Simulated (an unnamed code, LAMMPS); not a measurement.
# Rapidly quenched Si57Al14Cu29 (at. %) (111 atoms): cheaper and dearer calculations compared, part 4 of 4

Aim: see how far forces, energy and pressure of rapidly quenched Si57Al14Cu29 (at. %) (111 atoms) move when the settings change, and what each change costs. A setting counts as converged where the r.m.s. difference of forces stays under 1 % of the r.m.s. force.

unnamed code; Kohn-Sham DFT, PBE, PAW (set soft_2), plane waves.

The cell: 63 Si, 16 Al and 32 Cu. The quench rate of 10 K/ps far exceeds what a furnace or splat quench reaches. The network of bonds at the start is that of the classical potential that made the cell. Only the Γ point is sampled in the main run, in a cell whose shortest periodic width is 12 Å.

So far. Step 11 (Support functions medium): Forces differ from the reference by 0.82 meV/Å r.m.s., 0.13 % of their size, well within a tolerance of 1 %; the energy by -1.2 meV/atom. It took 1.7 min and 15 cycles; the reference's time can't be set against it, since the two runs asked for unlike analyses. Step 12 (Another setting: scf.n_extra_bands = 4): Forces differ from the reference by 0.005 meV/Å r.m.s., 9.0e-4 % of their size, well within a tolerance of 1 %.

## Step 14: The reference in detail (continued)

Electrostatic potential energy in the ac plane at fractional y = 0.147, with atoms of Si and Al and Cu within 0.2 Å of it. With pseudopotentials it is smooth inside the atoms' cores, unlike the true potential.

Values in eV, 13 rows by 16 columns, each cell a mean:
```
  9   1 -31 -17   9   7 -18 -12  10  11   2  -1  10   9   2   6
  6   1 -22 -12   2   3   9  11  13   8 -29 -38   2  -1 -37 -15
  2   4   9   4  -4  -4   5  12  13  11  -1  -5   9   8  -4   3
  8  -4  -2   7   0   0   8   5   3   6 -26 -27   6   1 -11   5
  6 -27 -25   7   8   9   8 -27 -39  -2 -19 -20   6 -16 -39  -3
 10   4   5   5  -6  -5   7  -5 -11   8  11  11  11   7   3   9
  4 -21  -3   7  -3  -1   8  -3  -5  10   9 -13  -7   9   6   6
  7  -8   4  11   7   3   5 -33 -36   5   5 -35 -27   7   6   7
 12  11  11  11  -4 -24   2   3  -1  -2   6   5   1   6  11  12
 13  10   9  10   7   3  10  11  -8 -43 -15   5 -19 -13   9  13
 12   8  -1   2   1   4  12  12   6  -8   4  10   5   6  12  13
  0   2   3   5   0   2   8  10  10   7  10  13  11  11  12   9
 -3   1   7   9  11   5 -26 -19   7   9  11  12  10  10  11   8
```
Columns run along a (12.2 Å; values clipped at the 3rd and 97th percentile), rows up along c (12.2 Å). Atoms in or near the plane, at fractional coordinates: Si at (0.50, 0.63), Si at (0.69, 0.87), Si at (0.16, 0.92), Si at (0.59, 0.25), Al at (0.31, 0.79), Cu at (0.49, 0.42), Cu at (0.73, 0.43), Cu at (0.68, 0.69).

Mean Löwdin charges: Al +0.03, Cu +0.65, Si -0.21 e (they miss 0.92 % of the electrons, so they add up to more than the cell's charge). Within 0.4 eV of the Fermi level the largest share is Si p (58 % of the projected weight).

## Step 15: Distances and neighbours

These statistics describe the geometry on which the runs were made.

Density 3.88 g/cm³, 16.32 Å³ an atom.

Pair distribution functions g(r), in bins of 0.2 Å:

| r (Å) | total | Si-Si | Si-Cu | Si-Al | Cu-Cu | Cu-Al | Al-Al |
| --- | --- | --- | --- | --- | --- | --- | --- |
| 2.00 | 0.03 | 0.00 | 0.09 | 0.00 | 0.00 | 0.00 | 0.00 |
| 2.20 | 0.38 | 0.00 | 1.15 | 0.00 | 0.00 | 0.00 | 0.00 |
| 2.40 | 1.81 | 0.06 | 4.75 | 1.23 | 0.47 | 0.00 | 0.00 |
| 2.60 | 2.22 | 1.67 | 3.37 | 2.21 | 0.44 | 2.02 | 0.79 |
| 2.80 | 2.11 | 2.64 | 1.01 | 3.00 | 0.54 | 2.56 | 8.55 |
| 3.00 | 0.87 | 1.27 | 0.32 | 1.03 | 0.80 | 0.62 | 3.10 |
| 3.20 | 0.78 | 1.33 | 0.52 | 0.14 | 0.83 | 0.66 | 1.65 |
| 3.40 | 0.77 | 1.00 | 0.71 | 0.32 | 0.86 | 0.87 | 0.98 |
| 3.60 | 0.84 | 1.15 | 0.66 | 0.39 | 1.10 | 1.09 | 0.42 |
| 3.80 | 0.85 | 1.04 | 0.77 | 0.59 | 0.78 | 0.98 | 1.20 |
| 4.00 | 0.95 | 0.91 | 0.94 | 0.75 | 1.50 | 0.88 | 1.39 |
| 4.20 | 0.93 | 0.86 | 0.97 | 0.65 | 1.61 | 0.71 | 1.56 |
| 4.40 | 0.77 | 0.75 | 0.61 | 0.88 | 1.45 | 0.59 | 0.88 |
| 4.60 | 1.03 | 0.87 | 1.29 | 0.87 | 1.26 | 0.61 | 1.34 |
| 4.80 | 1.02 | 1.08 | 0.79 | 1.27 | 1.39 | 0.80 | 1.47 |
| 5.00 | 1.22 | 0.98 | 0.92 | 1.62 | 1.75 | 1.92 | 1.57 |
| 5.20 | 1.14 | 1.09 | 1.21 | 1.17 | 0.90 | 1.41 | 0.41 |
| 5.40 | 1.13 | 1.29 | 1.27 | 0.78 | 0.58 | 1.02 | 1.75 |
| 5.60 | 0.95 | 0.89 | 1.14 | 1.02 | 0.81 | 0.53 | 0.55 |
| 5.80 | 0.92 | 0.91 | 0.99 | 1.00 | 0.80 | 0.75 | 0.67 |
| 6.00 | 1.02 | 1.11 | 0.97 | 1.06 | 0.75 | 1.28 | 0.31 |

Bonds by pair of elements; cutoffs follow the first minimum of g(r), held within bounds set by covalent radii, and pairs that aren't listed don't count as bonded (cutoffs were set anew for this text, so counts can differ from the run's own analysis):

| pair A-B | cutoff (Å) | bonds | mean length (Å) | spread (Å) | shortest (Å) | B about A | A about B |
| --- | --- | --- | --- | --- | --- | --- | --- |
| Si-Si | 3.02 | 114 | 2.79 | 0.124 | 2.50 | 3.62 | 3.62 |
| Si-Cu | 3.08 | 186 | 2.52 | 0.184 | 2.01 | 2.95 | 5.81 |
| Si-Al | 3.09 | 74 | 2.72 | 0.175 | 2.32 | 1.18 | 4.62 |
| Cu-Cu | 3.12 | 12 | 2.77 | 0.218 | 2.41 | 0.75 | 0.75 |
| Cu-Al | 3.12 | 28 | 2.77 | 0.134 | 2.51 | 0.875 | 1.75 |
| Al-Al | 3.12 | 18 | 2.86 | 0.108 | 2.69 | 2.25 | 2.25 |

How many atoms have how many bonded neighbours:

| element | mean | 5 | 6 | 7 | 8 | 9 | 10 |
| --- | --- | --- | --- | --- | --- | --- | --- |
| Al | 8.62 | 0 | 0 | 1 | 6 | 7 | 2 |
| Cu | 7.44 | 0 | 3 | 17 | 8 | 3 | 1 |
| Si | 7.75 | 1 | 7 | 16 | 26 | 9 | 4 |

By these cutoffs 44 % of Al atoms have 9, 53 % of Cu atoms have 7 and 41 % of Si atoms have 8 bonded neighbours.

The surroundings of Si59, which has 10 bonded neighbours where the commonest count for Si is 8, nearest first, numbered as they follow in the input and with coordinates relative to it.

| atom | x | y | z | distance (Å) | bonds | Löwdin charge (e) | Fx | Fy | Fz (eV/Å) |
| --- | --- | --- | --- | --- | --- | --- | --- | --- | --- |
| Si59 | 0.00 | 0.00 | 0.00 | 0.00 | 10 | -0.10 | -0.15 | 0.04 | -0.10 |
| Cu100 | -2.52 | -0.27 | 0.39 | 2.57 | 7 | 0.69 | 0.69 | -0.28 | -0.62 |
| Si53 | 0.49 | 0.67 | -2.47 | 2.61 | 8 | -0.21 | -0.01 | -0.23 | 0.31 |
| Cu109 | 0.85 | -2.46 | -0.21 | 2.61 | 8 | 0.66 | -0.05 | 0.20 | 0.04 |
| Si50 | 0.26 | 0.09 | 2.60 | 2.61 | 7 | -0.18 | -1.86 | 1.46 | 0.72 |
| Si62 | 0.06 | 2.50 | 1.06 | 2.72 | 7 | -0.15 | -0.29 | -0.44 | 0.24 |
| Cu90 | 2.12 | 1.81 | -0.02 | 2.79 | 7 | 0.65 | -0.43 | 0.08 | -0.15 |
| Si57 | -2.03 | 1.93 | -0.47 | 2.84 | 8 | -0.08 | -0.09 | 0.26 | 0.04 |
| Si37 | 2.77 | -0.66 | -0.01 | 2.85 | 8 | -0.39 | 1.43 | 0.51 | -1.48 |
| Si22 | -1.66 | -2.37 | -0.54 | 2.95 | 9 | -0.28 | 0.59 | 0.72 | 0.24 |
| Cu107 | 1.96 | -1.11 | 1.95 | 2.98 | 7 | 0.71 | -2.45 | -0.72 | -1.69 |

The column of bonds counts only the pairs Si-Si within 3.02 Å, Si-Cu within 3.08 Å, Si-Al within 3.09 Å, Cu-Cu within 3.12 Å, Cu-Al within 3.12 Å, Al-Al within 3.12 Å; other neighbours, such as metal atoms beside each other in a compound, aren't counted, and periodic images can show an atom twice.

## Step 16: Results

| Property | Result |
| --- | --- |
| free energy per atom | -2347.9306 eV/atom |
| pressure | -2.396 GPa |
| r.m.s. force component | 0.6181 eV/Å |
| wall time of the 10 DFT runs | 12 min |

What this shows: Tightening the reference moves its forces by 0.046 % with a cutoff of 600 eV, 20 % with the k-mesh 2×2×2 and 0.001 % with the preset high at the same cutoff, so it isn't converged in k-sampling. Of the other numerical variants, scf.n_extra_bands = 4 (9.0e-4 %) and support functions medium (0.13 %) stay within 1 % of the reference; cutoff 200 eV (20 %) lies over 1 %. Dispersion D3(BJ)+ATM (1.3 %) is in doubt, since the dispersion model switches parameters near this geometry. Among the changes of functional, dispersion, potentials or spin set against this reference that can be judged, functional r2SCAN (500 eV) moves the forces most, by 60 meV/Å r.m.s. (9.7 %). Left aside here: dispersion D3(BJ)+ATM (8.1 meV/Å). At 111 atoms the run with support functions medium takes roughly 3.6 times the time of plane waves (whose run also made extra analyses, so the like-for-like ratio is larger), in 15 SCF cycles against 11. Differences between support functions and plane waves include what basis error the plane-wave run still has.

Counting bands leaves a spacing of only 0.041 eV (at Γ alone), which the smearing bridges: 4 levels are partly filled by over 2 %, so a gap, if any, is small at this level. Counting bonds as in the table, 44 % of Al atoms have 9, 53 % of Cu atoms have 7 and 41 % of Si atoms have 8 bonded neighbours.

What to keep in mind: The geometry was minimised with a classical potential after classical dynamics and isn't relaxed at this level: its force components are 0.62 eV/Å r.m.s. The pressure of -2.4 GPa belongs to a cell and atoms that aren't relaxed at this level.

Measured cost of this study's runs, whether or not they are used above (Al16Cu32Si63, 111 atoms), on shared hosts:

| program | run | level | k-mesh | cutoff | hardware | runs | wall time |
| --- | --- | --- | --- | --- | --- | --- | --- |
| unnamed code | SCF and DOS | PBE | 1×1×1 | 420 eV | 8 threads of Arm Neoverse V2 | 2 | 29 to 33 s each |
| unnamed code | SCF and DOS | PBE+D3(BJ) | 1×1×1 | 420 eV | 8 threads of Arm Neoverse V2 | 1 | 27 s |
| unnamed code | SCF and DOS | PBE | 1×1×1 | 600 eV | 8 threads of Arm Neoverse V2 | 1 | 43 s |
| unnamed code | SCF and DOS (altered settings) | PBE | 1×1×1 | 200 eV | 8 threads of Arm Neoverse V2 | 1 | 12 s |
| unnamed code | SCF and DOS | r2SCAN | 1×1×1 | 500 eV | 8 threads of Arm Neoverse V2 | 1 | 66 s |
| unnamed code | SCF and DOS | PBE | 1×1×1 | 900 eV | 8 threads of Arm Neoverse V2 | 1 | 1.8 min |
| unnamed code | SCF and DOS | PBE | 2×2×2 | 420 eV | 8 threads of Arm Neoverse V2 | 1 | 4.8 min |
| unnamed code | SCF and DOS | PBE, medium-accuracy support functions | 1×1×1 | 420 eV | 8 threads of Arm Neoverse V2 | 1 | 1.7 min |
| unnamed code | SCF and DOS (altered settings) | PBE | 1×1×1 | 420 eV | 8 threads of Arm Neoverse V2 | 1 | 30 s |

[Logs are printed without paths, hosts, clocks, repeated set-up lines and the standing remarks that a program may print on its own settings, such as how far it seeks lower states.]

[Hosts, paths, dates, database ids (printed as entryN), source tags and the programs' standing remarks are cut or masked in the printed files.]
